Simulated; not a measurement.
# Changing one interface of TiC/SiC/NbC, part 7 of 7

What does a monolayer at the interface do to tunnelling in TiC/SiC/NbC? The lower electrode is TiC rock salt(111), the upper one NbC rock salt(111); the barrier is SiC wurtzite(0001) (whole bilayers). In the first transport cell, after relaxation, the nearest pair of electrode and barrier is Ti–C at 2.09 Å, along the normal, at the lower face and C–Si at 1.87 Å, along the normal, at the upper one. Added layers are forced onto the same net, whatever their own spacing. All share a net of side 3.076 Å, which strains the lower electrode by +0.5 %, the upper one by -3.3 % and the barrier by -0.4 %, against typed lattice constants near PBE's. The first steps treat the bulk electrodes alone.

PBE DFT, plane waves, PAW files (the session's first sound run).

So far, transmission at the Fermi level (a spin, zone mean): step 5 (T(E) of the junction, inserted clean, atomic planes in the barrier 8) 2.5e-4; step 6 (conductance on a fine mesh, inserted clean, atomic planes in the barrier 8) 2.6e-4; step 8 (transmission over a wide range of energy, inserted 2 monolayer of W at the left …) 6.8e-4; step 9 (conductance on a fine mesh, inserted 2 monolayer of W at the left face, gap …) 8.7e-4; step 11 (transmission over a wide range of energy, inserted 1 monolayer of La at the …).

## Step 14: The same cell, other settings

This step: PBE DFT, plane waves, PAW files; ballistic transmission by layer matching between semi-infinite leads; changed: scf.mixing.algorithm = "msr1", scf.mixing.beta = 0.9, scf.convergence.dr2_threshold = 1e-11.

System of this step: TiC/SiC/NbC. The cell holds 38 atoms: 8 Ti, 19 C, 4 Si and 7 Nb. Its edges and angles: a = 3.076 Å, b = 3.076 Å, c = 61.779 Å, α = 90.0°, β = 90.0°, γ = 120.0°. Regions: left electrode, 15 atoms (8 Ti and 7 C); barrier, 8 atoms (4 C and 4 Si); right electrode, 15 atoms (8 C and 7 Nb). Vacuum lies along c.

This run repeats an earlier one, its twin (the spectrum run, 8 atomic planes between the electrodes, clean), with three settings changed (scf.mixing.algorithm, scf.mixing.beta, scf.convergence.dr2_threshold; files written aside). It is meant to test whether the numerical route changes the result or only the time. Where the input is shown as a difference, that is against the step before, not the twin.

input.yaml

```yaml
crystal:
  lattice:
    - [3.076, 0.0, 0.0]
    - [-1.538, 2.663894142, 0.0]
    - [0.0, 0.0, 61.7786316029]
  atoms:
    - { symbol: Ti, position: [0.33333333, 0.66666667, 0.1133077865] }
    - { symbol: C, position: [0.66666667, 0.33333333, 0.1335095367] }
    - { symbol: Ti, position: [0.0, 0.0, 0.1537112868] }
    - { symbol: C, position: [0.33333333, 0.66666667, 0.173913037] }
    - { symbol: Ti, position: [0.66666667, 0.33333333, 0.1941147872] }
    - { symbol: C, position: [0.0, 0.0, 0.2143165374] }
    - { symbol: Ti, position: [0.33333333, 0.66666667, 0.2345182875] }
    - { symbol: C, position: [0.66666667, 0.33333333, 0.2547200377] }
    - { symbol: Ti, position: [0.0, 0.0, 0.2749217879] }
    - { symbol: C, position: [0.33333333, 0.66666667, 0.2951235381] }
    - { symbol: Ti, position: [0.66666667, 0.33333333, 0.3153252882] }
    - { symbol: C, position: [0.0, 0.0, 0.3355270384] }
    - { symbol: Ti, position: [0.33333333, 0.66666667, 0.3557287886] }
    - { symbol: C, position: [0.66666667, 0.33333333, 0.3759305388] }
    - { symbol: Ti, position: [0.0, 0.0, 0.3910718737] }
    - { symbol: C, position: [0.0, 0.0, 0.4249568196] }
    - { symbol: Si, position: [0.33333333, 0.66666667, 0.4347337524] }
    - { symbol: C, position: [0.33333333, 0.66666667, 0.4658797176] }
    - { symbol: Si, position: [0.0, 0.0, 0.4760320785] }
    - { symbol: C, position: [0.0, 0.0, 0.506913351] }
    - { symbol: Si, position: [0.33333333, 0.66666667, 0.5172813604] }
    - { symbol: C, position: [0.33333333, 0.66666667, 0.5481038471] }
    - { symbol: Si, position: [0.0, 0.0, 0.5585913203] }
    - { symbol: C, position: [0.0, 0.0, 0.588825586] }
    - { symbol: Nb, position: [0.33333333, 0.66666667, 0.6082108709] }
    - { symbol: C, position: [0.66666667, 0.33333333, 0.6296325126] }
    - { symbol: Nb, position: [0.0, 0.0, 0.6510541544] }
    - { symbol: C, position: [0.33333333, 0.66666667, 0.6724757961] }
    - { symbol: Nb, position: [0.66666667, 0.33333333, 0.6938974378] }
    - { symbol: C, position: [0.0, 0.0, 0.7153190796] }
    - { symbol: Nb, position: [0.33333333, 0.66666667, 0.7367407213] }
    - { symbol: C, position: [0.66666667, 0.33333333, 0.7581623631] }
    - { symbol: Nb, position: [0.0, 0.0, 0.7795840048] }
    - { symbol: C, position: [0.33333333, 0.66666667, 0.8010056465] }
    - { symbol: Nb, position: [0.66666667, 0.33333333, 0.8224272883] }
    - { symbol: C, position: [0.0, 0.0, 0.84384893] }
    - { symbol: Nb, position: [0.33333333, 0.66666667, 0.8652705718] }
    - { symbol: C, position: [0.66666667, 0.33333333, 0.8866922135] }
kpoints:
  mp_grid: { grid: [12, 12, 1] }
scf:
  occupations: { method: fermi_dirac, width: 0.1 }
  max_iter: 150
  mixing: { algorithm: msr1, beta: 0.9 }
  convergence: { dr2_threshold: 1.0e-11 }
hamiltonian:
  xc: pbe
output:
  transmission:
    kmesh: [12, 12]
    e_range: [-3, 3]
    de: 0.1
    leads: [[6, 8], [30, 32]]
  dos: { projected: true, e_range: [-6, 5], de: 0.05 }
  write_potential: true
  write_density: true
  volumetric_format: npy
```

Started as:

```console
$ dft run input.yaml --threads 4 --pin off --max-ram 12288MiB --backend cpu --events-out ev --progress --plain --runs-dir out
```

Numbers of over 12 decimals in the logs are rounded to 6 here.

Log:

```text
[...]
Crystal: 38 atoms, lattice volume = 506.223 Å³
Basis set: ecut = 420 eV, 9855 PW (Γ)
Bands: 178, of which v1, the nominal top of the filled ones, is band 140 counted from 1 (139 counted from 0)
Symmetry: 6 space group operations
[...]
k-points: 19 of 144 (time reversal used)
[...]
SCF iter   1: F=—  HF=-59189.937516 eV  |F-HF|=—  |Δ(HF+E_count)|=         —  Δρ=2.45e-2  dr2=4.04e2  ethr=1.77e-3  ⟨swp⟩=7.4  Hψ=16014  notcnv=0  defer=12
[...]
SCF iter  19: F=-59188.483796 eV  HF=-59188.483796 eV  |F-HF|=2.18e-10  |Δ(HF+E_count)|=  2.47e-10  Δρ=1.47e-8  dr2=3.31e-12  ethr=1.00e-12  ⟨swp⟩=14.6  Hψ=10465  notcnv=0
SCF 1 converged in 19 iterations: F = -59188.483796 eV  dr2 = 3.31e-12
[...]
transmission: 111 of 1083 steps passed
transmission: 219 of 1083 steps passed
[...]
transmission: 1083 of 1083 steps passed
[...]
SCF converged after 19 iterations
Free energy (F): -59188.483796 eV
[...]
Internal energy: -59188.010239 eV  (E = F + TS)
E sigma→0 (E₀):  -59188.247017 eV
Entropy (-TS):   -0.473557 eV (-12.462 meV/atom)
Fermi energy:    10.981342 eV
[...]
--- Band table (eV; the first three rows and the last of 19) ---
  k-point 0: bands = [... 136 lower, 10.9880, 11.1022, 11.1970, 11.1970, 11.2857, 11.2857, 11.4123, 11.4123, ... 34 higher]
  k-point 1: bands = [... 136 lower, 10.8166, 10.9631, 11.0534, 11.1759, 11.3299, 11.3746, 11.3918, 11.5738, ... 34 higher]
  k-point 2: bands = [... 136 lower, 10.6090, 10.6687, 10.7332, 10.7667, 10.9403, 11.2357, 11.2808, 11.2905, ... 34 higher]
  k-point 18: bands = [... 136 lower, 10.9191, 11.0616, 11.2927, 11.7602, 12.0741, 12.0773, 12.0774, 12.3231, ... 34 higher]
--- Transmission ---
  basis      : 73 plane waves across, 57 finite elements along
  points     : 19, standing for a mesh of 12 x 12
[...]
channels       : 2.708333e-1 a spin
[...]
slowest decay  : 0.0253 /Å at (0.1667, 0.0000)
[...]
channels       : 1.250000e0 a spin
[...]
slowest decay  : 0.3710 /Å at (0.3333, 0.3333)
  junction   : crystal 0 to crystal 1, 16.89 to 45.65 Å
    transmission   : 2.524134e-4 a spin
[...]
```

It took 3.2 min on 4 threads of Arm Neoverse V2, shared host; peak memory 3.2 GiB.

Numbers from this step:

```yaml
free_energy: -59188.4838 eV
fermi_energy: 10.98 eV
transmission_at_the_fermi_level_a_spin_zone_mean: 2.52e-4
channels_of_the_lower_lead: 0.2708
channels_of_the_upper_lead: 1.25
potential_step_in_the_lower_lead: 12.1 meV
```

One spin. Table of transmission, zone mean by energy, zero at the Fermi level:

```csv
energy (eV),"transmission, zone mean"
-3.00,0.0628
-2.90,0.175
-2.80,0.0593
-2.70,0.0850
-2.50,0.0539
-2.40,0.110
-2.20,0.0769
-2.10,0.0919
-2.00,0.0269
-1.90,0.0342
-1.70,0.0181
-1.50,0.119
-1.40,0.0434
-1.20,0.0390
-1.10,0.0593
-0.90,0.0121
-0.70,0.0188
-0.60,0.0250
-0.40,7.0e-4
-0.20,2.3e-4
-0.10,2.0e-4
0.00,2.5e-4
0.10,3.2e-4
0.20,4.5e-4
0.40,0.00141
0.60,0.0171
0.70,0.0102
0.90,0.00188
1.10,6.6e-4
1.20,7.3e-4
1.40,2.8e-4
1.50,5.0e-4
1.70,0.00120
1.90,0.00166
2.00,0.00204
2.20,0.00254
2.40,0.00146
2.50,0.00207
2.70,4.8e-4
2.80,0.00122
3.00,0.00484
```

One spin. Open channels, zone mean against energy, zero at the Fermi level:

```csv
energy (eV),lower lead,upper lead
-3.00,1.01,0.875
-2.80,1.23,0.792
-2.60,1.48,0.75
-2.40,2.10,0.583
-2.20,2.19,0.5
-2.00,1.98,0.417
-1.80,1.69,0.285
-1.60,1.48,0.368
-1.30,1.33,0.556
-1.10,1.21,0.604
-0.90,0.875,0.896
-0.70,0.833,0.938
-0.50,0.542,0.931
-0.30,0.417,0.972
-0.10,0.25,1.25
0.00,0.271,1.25
0.10,0.292,1.25
0.30,0.542,1.21
0.50,0.542,1.39
0.70,0.583,1.35
0.90,0.896,1.43
1.10,0.965,1.72
1.30,1.01,1.76
1.60,1.26,1.64
1.80,1.35,1.89
2.00,1.31,2.03
2.20,1.39,1.71
2.40,1.68,1.54
2.60,1.76,1.33
2.80,1.74,1.31
3.00,1.73,1.48
```

Transmission over k1 and k2. At 0.0000 eV from the Fermi level.

Values in units of 1e-3, 12 rows by 12 columns:
```
0.0 0.5 0.0 0.0 0.0 0.0 0.5 0.0 0.0 0.0 0.0 0.0
0.0 0.0 1.0 0.0 0.0 0.0 1.0 0.0 0.0 0.0 0.0 0.0
0.0 0.0 0.0 1.6 0.0 0.0 1.6 0.0 0.0 0.0 0.0 0.0
0.0 0.0 0.0 0.0 0.0 0.0 0.0 0.0 0.0 0.0 0.0 0.0
0.0 0.0 0.0 0.0 0.0 3.0 3.0 0.0 0.0 0.0 0.0 0.0
0.0 0.5 1.0 1.6 0.0 3.0 0.1 3.0 0.0 1.6 1.0 0.5
0.0 0.0 0.0 0.0 0.0 0.0 3.0 3.0 0.0 0.0 0.0 0.0
0.0 0.0 0.0 0.0 0.0 0.0 0.0 0.0 0.0 0.0 0.0 0.0
0.0 0.0 0.0 0.0 0.0 0.0 1.6 0.0 0.0 1.6 0.0 0.0
0.0 0.0 0.0 0.0 0.0 0.0 1.0 0.0 0.0 0.0 1.0 0.0
0.0 0.0 0.0 0.0 0.0 0.0 0.5 0.0 0.0 0.0 0.0 0.5
0.0 0.0 0.0 0.0 0.0 0.0 0.0 0.0 0.0 0.0 0.0 0.0
```
Columns: k1 (b1) from -0.5 to 0.417; rows upwards: k2 (b2) from -0.5 to 0.417.

Open channels of the lower lead over k1 and k2. At 0.0000 eV from the Fermi level.

Ten even steps from '0' (0.00) to '9' (3.00):
```
030000300000
003000300000
000300300000
000000000000
000009900000
033309990333
000000990000
000000000000
000000300300
000000300030
000000300003
000000000000
```
Columns: k1 (b1) from -0.5 to 0.417; rows upwards: k2 (b2) from -0.5 to 0.417.

Open channels of the upper lead over k1 and k2. At 0.0000 eV from the Fermi level.

Ten even steps from '_' (0.00) to '@' (3.00):
```
------****--------------
--------------------__--
****------------****----
--**----******----**----
--------********--------
--------****@@****------
----------********------
------**----******----**
**----****------------**
----__------------------
----------------****----
------**----------**----
```
Columns: k1 (b1) from -0.5 to 0.417; rows upwards: k2 (b2) from -0.5 to 0.417.

Projected DOS an atom over height of the atomic layer and energy from the Fermi level. Layers: Ti C Ti C Ti C Ti C Ti C Ti C Ti C Ti C Si C Si C Si C Si C Nb C Nb C Nb C Nb C Nb C Nb C Nb C; projections on atoms miss part of the total, and the computed bands can run out at the top of the range; a column is the mean of 3 neighbouring layers, the last of those left over.

Ten even steps from '0' (0.00 states/eV) to '9' (1.83 states/eV), each cell a mean:
```
6233300053534
6232200032323
3121200032322
2110300022322
1011600011211
6101200022223
6101200011214
1010000321214
0111011321112
1222141110005
2333232200002
3555232310002
6777322211012
5666533321115
3223832221111
3323321232222
2333321254463
3222221289982
1111311146761
0101221133331
0000111122230
0000011112220
```
Columns: height of the atomic layer (Å) from 8.25 to 54.1 (not evenly spaced); rows upwards: energy from the Fermi level (eV) from -6 to 2.25.

The transmission at the Fermi level, both spins, is 5.0e-4 against 5.0e-4 in the twin: no change within 1 %.

## Step 15: Outcome

- conductance, clean: 2.5e11 S/m²
- conductance, 2 monolayer of W at the left face: 8.6e11 S/m²
- conductance, 1 monolayer of La at the left face: 1.0e13 S/m²

With 2 monolayer of W at the left face the conductance is 3.4 times that of the clean junction. With 1 monolayer of La at the left face the conductance is 40 times that of the clean junction. The program's largest error estimate on these conductances is 125 %, from the leads' potential steps, in the run that gave 8.6e11 S/m², so that value may be off by a large factor, and what is derived from it shares the doubt. In 3 of these 3 runs a lead's potential steps by more than 25 meV, which the program flags as too much. No spin-orbit coupling, phonons, disorder or image charges enter; the interfaces are ordered, one cell wide and lattice-matched by strain. Semilocal gaps are too small, which can bring a band edge of the barrier nearer to the Fermi level than it is.

[Logs are printed without paths, hosts, clocks, repeated set-up lines and the standing remarks that a program may print on its own settings, such as how far it seeks lower states.]

[Hosts, paths, dates, database ids (printed as entryN), source tags and the programs' standing remarks are cut or masked in the printed files.]
